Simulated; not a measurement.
# 1T-GeClI monolayer: dipole of the cell against applied field, fitted and tested on a withheld row

System: 1T-GeClI monolayer, 1 I, 1 Ge and 1 Cl in the cell. Cell as run: a = 4.113, b = 4.113, c = 21.275 Å, angles 90.0, 90.0, 120.0°, 3 atoms. From the study “1T-GeClI monolayer in a perpendicular field”.

Method: plane-wave DFT, PBE-D4, built-in PAW; response to a field along the normal, atoms held. Semilocal functionals give gaps that are too small, and excitons are not included. Spin-orbit coupling is left out, which matters for the bands of elements this heavy.

The table, with one value held back:

```
applied field (V/Å)  dipole of the cell (e·Å)
              -0.05                   -0.0824
                  0                   -0.0623
               0.05                   -0.0421
                0.1                   -0.0220
                0.2                         ?
                0.3                    0.0587
```

What dipole of the cell should the row at applied field = 0.2 V/Å hold? Fit a suitable law to the other rows.

**Law.** In a weak field the induced dipole is proportional to the field, so the points should lie on a straight line whose intercept is the permanent dipole. In symbols, p = c0 + c1 F, with dipole of the cell in e·Å.

**Fit.** Least squares on 5 rows: the means are 0.08 for F and -0.03002 for the value; the sums about the means are Sxx = 0.073 and Sxy = 0.029433. So c1 = Sxy/Sxx = 0.403192 and c0 = -0.03002 − c1 × 0.08 = -0.062275.

```
applied field (V/Å)  computed       fit  computed − fit
              -0.05   -0.0824  -0.08243         0.00003
                  0   -0.0623  -0.06227        -0.00003
               0.05   -0.0421  -0.04212         0.00002
                0.1   -0.0220  -0.02196        -0.00004
                0.3    0.0587   0.05868         0.00002
```

The slope, 0.403 e Å²/V, is the response of the cell; times 14.40 eV Å it is a polarisability volume α of 5.81 Å³. Over the cell's area of 14.65 Å², 4πα/A = 4.98 Å, which in a slab model is d (1 − 1/ε).

**Prediction.** At applied field = 0.2 V/Å the law predicts 0.01836 e·Å. The computed value is 0.0184 e·Å, within one unit of its last digit of the prediction. The row lies between fitted rows, so this is an interpolation. The miss is of the size of the rounding of the printed values.

Measured cost of this study's runs, whether or not they are used above (PBE-D4, GeICl, 3 atoms, k-mesh 18×18×1, cutoff 420 eV), all on 2 threads of Arm Neoverse N1, shared host:

| run | runs | wall time |
| --- | --- | --- |
| SCF, bands and DOS | 2 | 57 to 61 s each |
| SCF and bands | 4 | 47 to 49 s each |

[Logs are printed without paths, hosts, clocks, repeated set-up lines and the standing remarks that a program may print on its own settings, such as how far it seeks lower states.]

[Hosts, paths, dates, database ids (printed as entryN), source tags and the programs' standing remarks are cut or masked in the printed files.]

[Maps of the electrostatic potential energy from the program leave out the sawtooth potential of an applied field or a dipole correction, so their vacuum need not be flat; planar profiles and work functions include it.]
